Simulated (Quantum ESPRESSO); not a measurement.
## MnSb: energy over the lowest, antiferro +- against volume, fitted and tested on a withheld row

System: MnSb, 2 Mn and 2 Sb in the cell, space group P6_3/mmc. From the study “How volume moves the moments of MnSb”.

Method: PBEsol; plane waves with GBRV 1.5 PBEsol potentials (Quantum ESPRESSO 7.5). Settings shared by all rows: cutoff 544.23 eV, 8×8×8 k-mesh, fermi-dirac occupations, smearing width 0.05 eV.

Results; the value marked ? is withheld:

| volume (factor) | energy over the lowest, antiferro +- (meV an atom) |
| --- | --- |
| 0.88 | 50.5 |
| 0.91 | 53.9 |
| 0.94 | 65.4 |
| 0.97 | 83.7 |
| 1 | 107.8 |
| 1.03 | ? |
| 1.06 | 170.2 |
| 1.09 | 206.9 |
| 1.12 | 246.5 |

Q: Choose a law, fit it, and give the withheld energy over the lowest, antiferro +- (volume = 1.03 factor).

**Law.** Energy against volume follows the Birch–Murnaghan form, which is a polynomial in the Eulerian strain: third order, a cubic in t = (V/1)^(−2/3) − 1. In symbols, E = c0 + c1 t + c2 t² + c3 t³, with energy over the lowest, antiferro +- in meV an atom.

**Fit.** Least squares on 8 rows gives c0 = 107.87, c1 = -1337.54, c2 = 7797.34 and c3 = -101.77.

| volume (factor) | t | computed | fit | computed − fit |
| --- | --- | --- | --- | --- |
| 0.88 | 0.088959 | 50.5 | 50.52 | -0.02 |
| 0.91 | 0.064892 | 53.9 | 53.88 | 0.02 |
| 0.94 | 0.042113 | 65.4 | 65.36 | 0.04 |
| 0.97 | 0.020514 | 83.7 | 83.71 | -0.01 |
| 1 | 0 | 107.8 | 107.87 | -0.07 |
| 1.06 | -0.038101 | 170.2 | 170.16 | 0.04 |
| 1.09 | -0.055833 | 206.9 | 206.87 | 0.03 |
| 1.12 | -0.072769 | 246.5 | 246.53 | -0.03 |

The slope vanishes at t = 0.08591, so the minimum lies at V = 1 × (1 + t)^(−3/2) = 0.8837. That is the minimum of this magnetic state alone.

Shape and fractional positions are held, so this modulus can lie above that of a cell free to relax.

**Prediction.** At volume = 1.03 factor, t = -0.019513, so the law predicts 136.94 meV an atom. The computed value is 137.0 meV an atom, within one unit of its last digit of the prediction. The row lies between fitted rows, so this is an interpolation. The miss is of the size of the rounding of the printed values.

Wall times in the study that this comes from, which may hold more runs than are used here (Quantum ESPRESSO's pw.x, SCF, MnSb, 4 atoms, k-mesh 8×8×8, cutoff 544.2 eV), all on 4 MPI ranks of Intel Xeon at 2.70GHz, shared host:

| level | runs | wall time |
| --- | --- | --- |
| PBEsol, spin-polarised | 18 | 61 s to 2.2 min each |
| PBEsol | 9 | 27 to 52 s each |

[Hosts, paths, dates, database ids (printed as entryN), source tags and the programs' standing remarks are cut or masked in the printed files.]

[Where a cell is said to come from a database of computed structures, the database is the Materials Project.]
